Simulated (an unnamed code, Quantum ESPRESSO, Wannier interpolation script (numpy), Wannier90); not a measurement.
# free-standing triangular Fe monolayer, spacing 2.394 A: intrinsic Hall effects, part 3 of 3

How large a transverse current does the Berry curvature of free-standing triangular Fe monolayer, spacing 2.394 A drive, and how does it follow the filling?

Quantum ESPRESSO and Wannier90; PBE, plane waves, spinors with spin–orbit coupling; Wannier interpolation.

So far. Step 2 (Self-consistent run): The run ends ferromagnetic, in the typed pattern.

## 9. Sums over the zone

Level of this step: Wannier interpolation of PBE plane-wave DFT on spinors with spin-orbit coupling, PseudoDojo norm-conserving fully relativistic potentials; rigid bands, intrinsic parts; majority spin along the axis (Wannier interpolation script (numpy)).

The Berry curvature peaks sharply where spin–orbit coupling splits states near the Fermi energy, so the sum is repeated on finer meshes, and a temperature smooths the occupation step.

A script takes Wannier90's subspace and gauge as they are, with no iterations of its own, and reads the exact spin matrices. Pairs of states closer than 0.02 eV are damped in the spin and orbital sums (the key broadening serves the optics alone). Meshes are rounded to multiples of the Wannier mesh, and the results are averaged over the point group, which imposes its zeros and equalities. The key l_leaves_out drops the listed p shells from the orbital operator. The cell holds 14.0 Å along the normal, vacuum included. Logs give S/cm of that cell; tables and results give the sheet's conductance, and components with a current or field along the normal have no meaning. The axis is that of the majority spin, which the programs print as a positive magnetization.

berry.in

```
seed = w
model = wannier90
reduce_mesh = true
fermi_energy = -0.90059
temperature = 300
threads = 2
electrons = 8
moments = 0.000 0.000 2.567
meshes = 77 77 1  168 168 1  252 252 1
outer_window = -7.27 34.34
frozen_window = -7.27 2.1
l_leaves_out = 2  # p shells of the metals
broadening = 0.1
plane = -0.5 -0.5 -0.0  1 0 0  0 1 0
plane_points = 61
node_window = 0.2
node_mesh = 14
```

The run is started by

```sh
$ python berry.py berry.in
```

What it wrote:

```text
Wannier interpolation of Berry-phase quantities

 bands 81, functions 18, k-points 49 (7 7 1), neighbours 8
 states in the outer window: 54 to 80; frozen: 10 to 14
 subspace: Omega_I = 13.3828 A^2 [...]; least singular value of the projections 1.78e-01; [...]; share on the trial orbitals 0.9751
 total spread 17.8992 A^2
   n      centre (A)                     spread (A^2)
   1   -0.3525   -0.3124    6.5602     1.2672
   2   -0.0236    0.0033    6.1363     1.2060
   3   -0.3336   -0.1807    7.6551     1.2011
   4    0.0271    0.0001    7.8503     1.2055
   5    0.4030   -0.1325    6.4878     1.2152
   6   -0.6375   -0.0235    7.0596     1.4702
[...]
sums are averaged over 24 operations of the point group (12 with time reversal)
 Fermi level of the model for 8 electrons at 300 K: -0.8715 eV (+29 meV from the typed one)
 model ready after 2 s

 anomalous Hall conductivity at the Fermi level (S/cm)
   mesh            T = 0: yz          zx          xy    |  T: yz          zx          xy       seconds   points summed
   77   77    1          0.0         0.0      -224.7  |         0.0         0.0      -236.9       1.9      5929
  168  168    1          0.0         0.0      -195.9  |         0.0         0.0      -213.1       1.0      2989
  252  252    1          0.0         0.0      -186.4  |         0.0         0.0      -212.6       2.0      6223
 mesh 77 77 1: spin Hall z:xy x:yz y:zx     -16.6      -4.7      -0.1; orbital     618.3    -388.5     -47.1; Nernst   0.000   0.000  -0.109
 mesh 168 168 1: spin Hall z:xy x:yz y:zx     -27.6      -4.7       0.0; orbital     617.8    -389.3     -46.3; Nernst   0.000   0.000  -0.080
 mesh 252 252 1: spin Hall z:xy x:yz y:zx     -27.7      -4.7       0.0; orbital     617.8    -389.3     -46.3; Nernst   0.000   0.000  -0.065
 largest part removed by the averaging on the shifted mesh 77 77 1 (noise of model and mesh): ahc 0, shc 3, ohc 55

 at the Fermi level, T = 300 K: states below 8.000, density of states 1.332 /eV a cell
 anomalous Nernst conductivity yz zx xy (A/(m K)):     0.000     0.000    -0.065
 plasma energies xx yy zz (eV):    4.387    4.387    0.000
 spin moment of the model (muB):    0.000    0.000    2.665
 orbital moment about the atoms (muB):   0.0000   0.0000   0.0807
 spin Hall conductivity ((hbar/e) S/cm); rows current, columns field
   x         0.0        0.0        0.0
             0.0        0.0       -4.7
             0.0        0.0        0.0
   y         0.0        0.0        4.7
             0.0        0.0        0.0
             0.0        0.0        0.0
   z         0.0      -27.7        0.0
            27.7        0.0        0.0
             0.0        0.0        0.0
 orbital (atom-centred) Hall conductivity ((hbar/e) S/cm); rows current, columns field
   x         0.0        0.0        0.0
             0.0        0.0     -389.3
             0.0       46.3        0.0
   y         0.0        0.0      389.3
             0.0        0.0        0.0
           -46.3        0.0        0.0
   z         0.0      617.8        0.0
          -617.8        0.0        0.0
             0.0        0.0        0.0
[...]
curvature map on 61 x 61 points: largest |Omega| x y z (A^2)        0.1        0.0      230.1

 touching points of neighbouring bands within 0.2 eV: 0 found (0 s; the search isn't exhaustive)
    k (fractional)              lower band  E-EF (eV)  Chern number

 done after 8 s
```

Elapsed: 8.4 s, on 2 threads of Arm Neoverse V1, shared host; peak memory 0.24 GiB.

Counting electrons on the dense mesh moves the Fermi energy by +29 meV from the typed one; the mesh and smearing of the self-consistent run and the miss of the model all enter. All sums of the script use the moved value.

The model follows the run's bands within 1.5 eV of the Fermi energy to 29 meV r.m.s. and 234 meV at worst, inside the 50 and 400 meV that were set as limits.

On the meshes from coarse to fine the Hall conductance at 300 K reads -0.856, -0.770 and -0.768 e²/h. The last step changes it by under 1 %.

On the meshes from coarse to fine the spin Hall component z:xy at 300 K reads -0.060, -0.100 and -0.100 (hbar/e) e²/h. The value is small.

T = 300 K, mesh [252, 252, 1]. The anomalous Hall conductivity, xy by shift of the Fermi energy, zero at the neutral filling:

shift of the Fermi energy (eV), anomalous Hall conductivity, xy (e²/h) and a bar from the least value:
```
    -1.50      -0.29 ###########################
    -1.40      -0.44 #########################
    -1.30      -1.57 ####
    -1.20      -1.04 ##############
    -1.10      -0.51 #######################
    -1.00      -0.62 #####################
    -0.90      -0.60 ######################
    -0.80      -0.17 #############################
    -0.65      -0.36 ##########################
    -0.55      -0.48 ########################
    -0.45      -0.65 #####################
    -0.35      -1.16 ############
    -0.25      -1.74 #
    -0.15      -1.81 
    -0.05      -0.90 ################
     0.00      -0.77 ###################
     0.05      -0.88 #################
     0.15      -1.33 #########
     0.25      -1.12 ############
     0.35      -0.99 ###############
     0.45      -0.43 #########################
     0.55      -0.28 ###########################
     0.65      -0.22 ############################
     0.80      -0.16 ##############################
     0.90      -0.14 ##############################
     1.00      -0.14 ##############################
     1.10      -0.14 ##############################
     1.20      -0.33 ###########################
     1.30      -0.47 ########################
     1.40      -0.42 #########################
     1.50      -0.20 #############################
```

T = 300 K, mesh [252, 252, 1]. Spin Hall conductivity, z:xy against shift of the Fermi energy, zero at the neutral filling:

```csv
shift of the Fermi energy (eV),"spin Hall conductivity, z:xy ((hbar/e) e²/h)"
-1.50,-0.032
-1.40,-0.078
-1.30,-0.552
-1.20,-0.215
-1.10,0.108
-1.00,0.382
-0.90,0.263
-0.80,0.256
-0.65,0.382
-0.55,0.218
-0.45,0.234
-0.35,0.394
-0.25,0.417
-0.15,-0.224
-0.05,-0.122
0.00,-0.1
0.05,-0.129
0.15,-0.321
0.25,-0.297
0.35,-0.004
0.45,-0.027
0.55,-0.022
0.65,-0.01
0.80,-0.002
0.90,0
1.00,0.001
1.10,0
1.20,-0.012
1.30,-0.041
1.40,-0.107
1.50,-0.091
```

Sign(Ω) log10(1 + |Ω|/Å²), Ω along z of the filled states over k along [1.0, 0.0, 0.0] and k along [0.0, 1.0, 0.0].

Values, 12 rows by 16 columns, each cell a mean:
```
 0.01  0.04  0.05  0.02  0.02  0.03  0.05  0.05  0.01  0.03  0.03  0.06  0.08  0.03  0.02  0.02
 0.03  0.22  0.20  0.06  0.03  0.03  0.09  0.46  0.42  0.04  0.02  0.09  0.41  0.32  0.08  0.03
 0.03  0.03  0.06  0.09  0.07  0.06  0.05  0.00  0.05  0.06  0.02  0.05  0.26  0.44  0.23  0.05
 0.04  0.03  0.04  0.06  0.09  0.14  0.21  0.16  0.08  0.03  0.04  0.03  0.04  0.07  0.07  0.04
 0.02  0.04  0.03  0.05  0.17  0.32  0.45  0.41  0.40  0.20  0.07  0.03  0.03  0.03  0.03  0.02
 0.03  0.32  0.11 -0.01  0.14  0.41  0.25 -0.04  0.13  0.39  0.17  0.07  0.07  0.21  0.11  0.01
 0.01  0.16  0.31  0.02  0.06  0.22  0.44  0.04 -0.06  0.21  0.34  0.12  0.09  0.13  0.23  0.03
 0.03  0.03  0.04  0.05  0.04  0.08  0.19  0.34  0.38  0.50  0.38  0.18  0.08  0.05  0.03  0.04
 0.04  0.07  0.07  0.04  0.01  0.03  0.07  0.10  0.14  0.23  0.19  0.10  0.05  0.03  0.01  0.01
 0.05  0.23  0.44  0.26  0.05  0.03  0.07  0.10  0.07  0.06  0.05  0.02 -0.04  0.09  0.09  0.03
 0.03  0.07  0.31  0.39  0.09  0.04  0.05  0.22  0.24  0.04  0.03  0.03  0.05  0.37  0.42  0.05
 0.02  0.03  0.05  0.06  0.05  0.03  0.03  0.01  0.03  0.03  0.02  0.03  0.03  0.03  0.06  0.01
```
Columns: k along [1.0, 0.0, 0.0] from -0.5 to 0.5; rows upwards: k along [0.0, 1.0, 0.0] from -0.5 to 0.5.

## 10. Size in conductance quanta

The log gives -212.6 S/cm for a cell 14.00 Å high. A sheet's conductance is that value times the height: -212.6 S/cm × 14.00×10⁻⁸ cm = -2.977×10⁻⁵ S. One quantum is e²/h = 3.874×10⁻⁵ S, so the sheet carries -0.768 e²/h, whatever the vacuum.

## 11. Outcome

```yaml
state: ferromagnetic
anomalous_hall_conductivity_at_300_k_sigma_xy: -0.768 e²/h
anomalous_nernst_conductivity_at_300_k: -0.091 nA/K, in doubt
spin_hall_conductivity_z_xy_spin_current_field_at_300_k: -0.1 (hbar/e) e²/h
wannier_functions: 18, miss along the path 29 meV r.m.s. near the Fermi energy
```

What this shows: At 300 K the intrinsic Hall conductivity of the sheet is -0.768 e²/h. The spin Hall conductivity z:xy is -0.1 (hbar/e) e²/h. Within ±1.0 eV this spin Hall component is largest in size, about 0.48, with the Fermi energy shifted by -0.70 eV, and it changes sign in that range; away from zero shift the mesh wasn't checked. In doubt: the Nernst value (on a common mesh the model from a second program gives -0.616 against -0.0912 for one component) and the spin Hall value (on a common mesh the model from a second program gives 0.00289 against -0.1 for one component). A shift of the Fermi energy by ±0.1 eV moves the largest component between -1.31 and -0.768 e²/h, so doping, disorder or another functional can change it much. The curvature is concentrated in small spots (up to 230 Å² on the map), which is why the sums need dense meshes. In the results only the spin Hall component with the spin along the moments is given; where spin–orbit splittings are small, it also hangs on the damping of close pairs (0.02 eV here). Only the intrinsic part is computed; wherever there are carriers, scattering adds side-jump and skew parts of either sign. The typed magnetic state was kept; it was not shown to be the lowest, and a real sample may order otherwise. The atoms were not relaxed.

[Logs and program files are shortened in this print: banners, set-up blocks, solver, clock and traceback lines can be left out without a mark of their own.]

[Logs are printed without paths, hosts, clocks, repeated set-up lines and the standing remarks that a program may print on its own settings, such as how far it seeks lower states.]

[Hosts, paths, dates, database ids (printed as entryN), source tags and the programs' standing remarks are cut or masked in the printed files.]

[Where a cell is said to come from a database of computed structures, the database is the Materials Project.]

[Lattice constants of own cells that a recipe calls measured were typed without a cited source.]

[This study's Quantum ESPRESSO runs used version 7.5.]
